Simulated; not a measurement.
# WSe2 (2H monolayer): band edges against the vacuum level

Wanted: ionisation potential and electron affinity of WSe2 (2H monolayer) from density functionals and G0W0.

Program: an electronic-structure code. Level of theory: density functionals and G0W0, plane waves, PAW, Coulomb interaction cut off across the vacuum. Results are calculated unless marked as measured.

This is a report of a sequence of runs, with most program output left out.

## Step 1: The structure

The cell holds 3 atoms: 1 W and 2 Se. Cell: a = 3.285 Å, b = 3.285 Å, c = 29.900 Å, α = 90.0°, β = 90.0°, γ = 120.0°. Vacuum lies along c.

The structure was relaxed with PBE-D3(BJ). In the band run's own cell and settings the largest force is 0.12 eV/Å. The runs that relaxed it are not among those shown. Spin-orbit coupling is left out unless a step names it. The Coulomb interaction is cut off across the vacuum.

## Step 2: PBE, 6×6×1 mesh

The cheap functional maps the bands first; the places of the edges decide which points the dearer methods must see.

This step: DFT, PBE, plane waves, PAW; PAW set soft_1.

input.yaml

```yaml
crystal:
  lattice:
    - [3.2850216568, 0.0, 0.0]
    - [-1.6425108284, 2.8449122068, 0.0]
    - [0.0, 0.0, 29.9]
  atoms:
    - { symbol: W, position: [0.3333333333, 0.6666666667, 0.5] }
    - { symbol: Se, position: [0.6666666667, 0.3333333333, 0.5563468732] }
    - { symbol: Se, position: [0.6666666667, 0.3333333333, 0.4436531268] }
  periodic: [true, true, false]
kpoints:
  mp_grid: { grid: [6, 6, 1] }
  band_path:
    path:
      - [0, 0, 0]
      - [0.5, 0, 0]
      - [0.3333333333333, 0.3333333333333, 0]
      - [0, 0, 0]
    npoints: 10
hamiltonian:
  xc: pbe
  pseudopotentials: { kind: paw, paw: { folder: soft_1 } }
scf:
  occupations: { method: fermi_dirac, width: 0.02 }
  n_extra_bands: 5
output:
  eigenvalues: true
  forces: true
  stress: true
  write_density: true
  write_potential: true
  elf: true
  volumetric_format: npy
```

On the command line:

```sh
> dft run input.yaml --threads 2 --pin off --max-ram 73728MiB --backend cuda --events-out ev --progress --plain --runs-dir out --devices 1 --max-vram 13GiB
```

Wall time 4.4 s (1 × NVIDIA H100 80GB HBM3 (shared by 6 runs) with 2 threads of AMD EPYC 7R13 (Zen 3), shared host); peak memory 1 GiB.

Numbers from this step:

| Quantity | Value |
| --- | --- |
| filled bands | 23 |
| gap | 1.651 eV |
| valence top at | K |
| conduction bottom at | k = (0.167, 0.167, 0.000) |
| least direct gap | 1.674 eV |
| cell height | 29.9 Å |
| thickness between outer atoms | 3.370 Å |
| ionisation potential (top face) | 5.053 eV |
| electron affinity (top face) | 3.402 eV |

The gap is indirect, with the least direct gap 0.02 eV higher.

Table of planar mean of the electrostatic potential energy by height above the sheet's middle:

height above the sheet's middle (Å), planar mean of the electrostatic potential energy (eV) and a bar from the least value:
```
     -5.5        0.0 ##############################
     -5.0        0.0 ##############################
     -4.5        0.0 ##############################
     -4.0       -0.1 ##############################
     -3.5       -0.2 ##############################
     -3.0       -1.1 ############################
     -2.5       -4.9 ######################
     -2.0       -8.3 #################
     -1.5       -8.7 ################
     -1.0      -10.5 #############
     -0.5      -15.1 ######
      0.0      -18.6 
      0.5      -15.1 ######
      1.0      -10.5 #############
      1.5       -8.7 ################
      2.0       -8.3 #################
      2.5       -4.9 ######################
      3.0       -1.1 ############################
      3.5       -0.2 ##############################
      4.0       -0.1 ##############################
      4.5        0.0 ##############################
      5.0        0.0 ##############################
      5.5        0.0 ##############################
```

## Step 3: HSE06, 6×6×1 mesh

The screened hybrid is the usual rung above semilocal functionals: a quarter of exact exchange, cut off beyond a few ångström.

This step: DFT, HSE06, plane waves, PAW; PAW set soft_1.

Changes to input.yaml since step 2:

```diff
@@ -14,12 +14,12 @@
     path:
-      - [0, 0, 0]
-      - [0.5, 0, 0]
-      - [0.3333333333333, 0.3333333333333, 0]
-      - [0, 0, 0]
-    npoints: 10
+      - [0.0, 0.0, 0.0]
+      - [0.5, 0.0, 0.0]
+      - [0.3333333333, 0.3333333333, 0.0]
+      - [0.1666666667, 0.1666666667, 0.0]
+    npoints: 1
 hamiltonian:
-  xc: pbe
+  xc: hse06
   pseudopotentials: { kind: paw, paw: { folder: soft_1 } }
 scf:
-  occupations: { method: fermi_dirac, width: 0.02 }
+  occupations: { method: fixed }
   n_extra_bands: 5
@@ -27,4 +27,2 @@
   eigenvalues: true
-  forces: true
-  stress: true
   write_density: true
```

It took 15 s on 1 × NVIDIA H100 80GB HBM3 (shared by 6 runs) with 2 threads; peak memory 1.4 GiB; 17 s of CPU time.

Numbers from this step:

```yaml
gap: 2.153 eV
valence_top_at: K
conduction_bottom_at: K
least_direct_gap: 2.153 eV
cell_height: 29.9 Å
thickness_between_outer_atoms: 3.370 Å
ionisation_potential_top_face: 5.439 eV
electron_affinity_top_face: 3.286 eV
exact_exchange_fraction: 0.25
```

The gap stands +0.50 eV against PBE, and the conduction bottom moves to (0.333, 0.333, 0.000).

## Step 4: G0W0@PBE, 208 bands, 6×6×1 mesh

Now the one-shot GW correction: screening in the RPA, then the self-energy of the levels asked for. This step takes PAW set soft_1 files.

This step: G0W0 on PBE, plane waves, PAW; PAW set soft_1.

input.yaml

```yaml
crystal:
  lattice:
    - [3.2850216568, 0.0, 0.0]
    - [-1.6425108284, 2.8449122068, 0.0]
    - [0.0, 0.0, 29.9]
  atoms:
    - { symbol: W, position: [0.3333333333, 0.6666666667, 0.5] }
    - { symbol: Se, position: [0.6666666667, 0.3333333333, 0.5563468732] }
    - { symbol: Se, position: [0.6666666667, 0.3333333333, 0.4436531268] }
  periodic: [true, true, false]
kpoints:
  mp_grid: { grid: [6, 6, 1] }
hamiltonian:
  xc: pbe
  pseudopotentials: { kind: paw, paw: { folder: soft_1 } }
scf:
  occupations: { method: fixed }
gw:
  n_empty_bands: 185
  ecut_chi: 44
  qp_bands: [v2, c2]
  qp_kpoints: band_edges
  screening: { model: contour_deformation }
```

It took 10 s on 1 × NVIDIA H100 80GB HBM3 (shared by 6 runs) with 2 threads; peak memory 1.3 GiB.

Numbers from this step:

| Item | Value |
| --- | --- |
| bands summed | 208 |
| plane waves in the screening matrix | 183 |
| G0W0 gap on the mesh | 2.262 eV |
| k of the valence top | 0.3333, 0.3333, 0 |
| k of the conduction bottom | 0.1667, 0.1667, 0 |
| starting gap on the mesh | 1.651 eV |
| least direct G0W0 gap on the computed points | 2.430 eV |

The gap on the mesh goes from 1.65 eV to 2.26 eV, a correction of +0.61 eV. Between the two edge states, bare exchange in place of the xc potential would open the gap by 4.51 eV, and correlation takes back 3.90 eV.

## Step 5: G0W0@PBE, 477 bands, 6×6×1 mesh

Another rung: the empty bands reach about as high as the screening cutoff, so the two stay in balance.

Changes to input.yaml since step 4:

```diff
@@ -17,5 +17,6 @@
   occupations: { method: fixed }
+  convergence: { dr2_threshold: 1.0e-10 }
 gw:
-  n_empty_bands: 185
-  ecut_chi: 44
+  n_empty_bands: 454
+  ecut_chi: 80.0
   qp_bands: [v2, c2]
```

Wall time 14 s (1 × NVIDIA H100 80GB HBM3 (shared by 6 runs) with 2 threads); peak memory 1.7 GiB.

Numbers from this step:

| Property | Result |
| --- | --- |
| bands summed | 477 |
| plane waves in the screening matrix | 493 |
| G0W0 gap on the mesh | 2.293 eV |
| k of the valence top | 0.3333, 0.3333, 0 |
| k of the conduction bottom | 0.1667, 0.1667, 0 |
| starting gap on the mesh | 1.651 eV |
| least direct G0W0 gap on the computed points | 2.414 eV |

Against the run with 6×6×1 mesh, 185 empty bands, screening to 44 eV, PAW set soft_1 files, the gap moves by +0.03 eV.

## Step 6: Edges on one scale

Energies in eV below the vacuum level of the top face. Times are wall times on 1 × NVIDIA H100 80GB HBM3 (shared by 6 runs) with 2 threads of AMD EPYC 7R13 (Zen 3), shared host, good to a factor of about two.

| level | mesh | ionisation potential | electron affinity | difference | time |
| --- | --- | --- | --- | --- | --- |
| PBE | 6×6×1 | 5.05 | 3.40 | 1.65 | 4.4 s |
| HSE06 | 6×6×1 | 5.44 | 3.29 | 2.15 | 15 s |
| G0W0@PBE, 208 bands | 6×6×1 | 4.99 | 2.73 | 2.26 | 10 s |
| G0W0@PBE, 477 bands | 6×6×1 | 5.28 | 2.98 | 2.29 | 14 s |

## Step 7: What came out

| Property | Result |
| --- | --- |
| PBE | IP 5.05 eV, EA 3.40 eV |
| HSE06 | IP 5.44 eV, EA 3.29 eV |
| G0W0@PBE, 477 bands (short of the band limit) | IP 5.28 eV, EA 2.98 eV |
| estimated G0W0 limit | IP 5.50 eV, EA 3.18 eV |
| known limits | not at the basis limit; coarse mesh for a sheet; no spin-orbit coupling |

What this shows: From 208 to 477 bands the ionisation potential grows by +0.29 eV while the gap changes by +0.03 eV. A line in one over the bands estimates limits of 5.50 eV and 3.18 eV. Against PBE, G0W0 at that limit moves the valence edge by −0.44 eV and the conduction edge by +0.22 eV. Absolute G0W0 levels, the valence edge above all, usually converge more slowly with bands than the gap, and all values hold for this one mesh. The mesh in the plane is coarse for a sheet; gap and any exciton binding can still move on denser ones. The many-body steps are scalar-relativistic: spin-orbit coupling is not in them.

[Paths, hosts, dates, memory and timing lines, banners, echoed tables and standing remarks are left out of the program output.]

[Logs are printed without paths, hosts, clocks, repeated set-up lines and the standing remarks that a program may print on its own settings, such as how far it seeks lower states.]

[Runs of the session that timed out or met a known fault of the program may be left out.]

[Cells called generated may have been cut or substituted from an entry of the Crystallography Open Database or the Materials Project.]

[Hosts, paths, dates, database ids (printed as entryN), source tags and the programs' standing remarks are cut or masked in the printed files.]
